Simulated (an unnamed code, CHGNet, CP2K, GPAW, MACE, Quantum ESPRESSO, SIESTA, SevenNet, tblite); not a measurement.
**Other levels on the unslipped end of a generalised stacking fault on (110) of a KCl-RbCl solid solution (80 atoms)**

The cell holds 80 atoms: 13 Rb, 40 Cl and 27 K. Cell: a = 7.339 Å, b = 10.379 Å, c = 26.049 Å, α = 90.0°, β = 90.0°, γ = 90.0°. CsCl-type KCl lattice (a = 3.6697 Å, the value set for the mixture), cell with z along [110], 2 x 2 x 5 periods; the third cell vector is tilted by 0.000 of [001] and lengthened by 0.1 Å, so the stacking has no slip; displaced by a Gaussian of 0.01 Å; 13 of 40 K sites given to Rb at random (lattice constant by Vegard's rule between KCl and RbCl). Then every atom was moved at random, 0.03 Å r.m.s. a Cartesian component.

Geometry: as built.

The reference, a calculation:

| Item | Value |
| --- | --- |
| method | Kohn-Sham DFT, PBE, PAW, plane waves (unnamed code); cutoff 420 eV, Γ point, fermi-dirac smearing of 0.05 eV; PAW set soft_2 |
| r.m.s. force component | 0.1321 eV/Å |
| longest force | 0.5322 eV/Å |
| pressure | 5.497 GPa |
| gap (highest filled to lowest empty level) | 5.507 eV |
| SCF cycles | 7 |
| time | 34 s on 4 threads of Arm Neoverse V1, shared host |
| CPU time | 2.2 min |

**Question.** The same geometry is run in other programs. How far does each lie from the reference?
- CP2K PBE, DZVP-MOLOPT-SR, 300/50 Ry, diagonalisation (CP2K 2026.2; 2 threads)
- CP2K PBE+D3, DZVP-MOLOPT-SR, 600/50 Ry, diagonalisation (CP2K 2026.2; 2 threads)
- CP2K PBE, DZVP-MOLOPT-SR, 600/50 Ry, diagonalisation (CP2K 2026.2; 2 threads)
- SIESTA PBE, DZP, shift 0.01 Ry, mesh 300 Ry (SIESTA 5.4.2; 2 MPI ranks)
- CP2K PBE, DZVP-MOLOPT-SR, 420/50 Ry, diagonalisation (CP2K 2026.2; 2 threads)
- GPAW PBE, LCAO dzp, h 0.2 Å (GPAW 26.7.0; 1 thread)
- GPAW PBE, LCAO szp(dzp), h 0.2 Å (GPAW 26.7.0; 1 thread)
- QE PBE, gbrv-1.5, 40/200 Ry (Quantum ESPRESSO 7.5; 4 MPI ranks)
- CP2K PBE, TZV2P-UZH, 600/50 Ry, diagonalisation (CP2K 2026.2; 2 threads)
- GPAW PBE, LCAO dzp, h 0.2 Å, other mixer settings (GPAW 26.7.0; 1 thread)

Differences are against the plane-wave reference, forces as r.m.s. over components; share is that over the reference's r.m.s. force, slope the least-squares factor from reference forces to these. Total energies of different programs have different zeros and aren't compared.

```tsv
run	Δ force, r.m.s. (meV/Å)	share (%)	slope	Δ pressure (GPa)	Δ gap (eV)	cores	CPU time	memory (GiB)
reference	-	-	-	-	-	4	2.2 min	2.4
CP2K PBE, DZVP-MOLOPT-SR, 300/50 Ry, diagonalisation (coarse)	11.0	8.31	1.079	0.266	0.0081	2	-	-
CP2K PBE+D3, DZVP-MOLOPT-SR, 600/50 Ry, diagonalisation	9.01	6.82	1.056	-0.277	0.0081	2	-	-
CP2K PBE, DZVP-MOLOPT-SR, 600/50 Ry, diagonalisation	10.8	8.21	1.079	0.266	0.0081	2	-	-
SIESTA PBE, DZP, shift 0.01 Ry, mesh 300 Ry	32.9	24.9	0.966	-0.831	-0.155	2	-	-
CP2K PBE, DZVP-MOLOPT-SR, 420/50 Ry, diagonalisation (coarse)	10.8	8.20	1.078	0.266	0.0081	2	-	-
GPAW PBE, LCAO dzp, h 0.2 Å	33.2	25.1	1.065	-	-0.195	1	-	-
GPAW PBE, LCAO szp(dzp), h 0.2 Å (coarse)	69.1	52.3	1.121	-	-0.454	1	-	-
QE PBE, gbrv-1.5, 40/200 Ry	1.14	0.861	0.999	-0.566	-0.0014	4	-	-
CP2K PBE, TZV2P-UZH, 600/50 Ry, diagonalisation	8.85	6.70	1.059	0.175	-0.0161	2	-	-
GPAW PBE, LCAO dzp, h 0.2 Å, other mixer settings	33.1	25.0	1.063	-	-0.194	1	-	-
```

Rows marked coarse were listed beforehand as settings not expected to be converged; some can still land near the reference.

CPU time is summed over cores on a shared host, where runs went side by side, so it is rough.

PBE on plane waves or a grid with other potentials, cutoffs or grids, coarse settings apart, differs from the reference by 0.86 % (QE PBE, gbrv-1.5, 40/200 Ry) of the r.m.s. force; this holds the reference's own error, so differences of a few per cent don't tell which side is nearer the exact PBE result (QE's 40 Ry are 544 eV, against the reference's 420 eV). The PBE runs in local orbitals, coarse settings apart, differ by 6.7 % (CP2K PBE, TZV2P-UZH, 600/50 Ry, diagonalisation) to 25 % (GPAW PBE, LCAO dzp, h 0.2 Å); basis, grid and potentials can all enter. Rows with another functional or a dispersion term differ by 6.8 % (CP2K PBE+D3, DZVP-MOLOPT-SR, 600/50 Ry, diagonalisation), which mixes the change of model with differences of basis and potentials. Runs with settings chosen to be coarse differ by 8.2 % (CP2K PBE, DZVP-MOLOPT-SR, 420/50 Ry, diagonalisation) to 52 % (GPAW PBE, LCAO szp(dzp), h 0.2 Å), their programs' other errors included. The electronic-structure runs sample only Γ, in a cell whose shortest periodic width is 7 Å.

[Logs are printed without paths, hosts, clocks, repeated set-up lines and the standing remarks that a program may print on its own settings, such as how far it seeks lower states.]

[Hosts, paths, dates, database ids (printed as entryN), source tags and the programs' standing remarks are cut or masked in the printed files.]
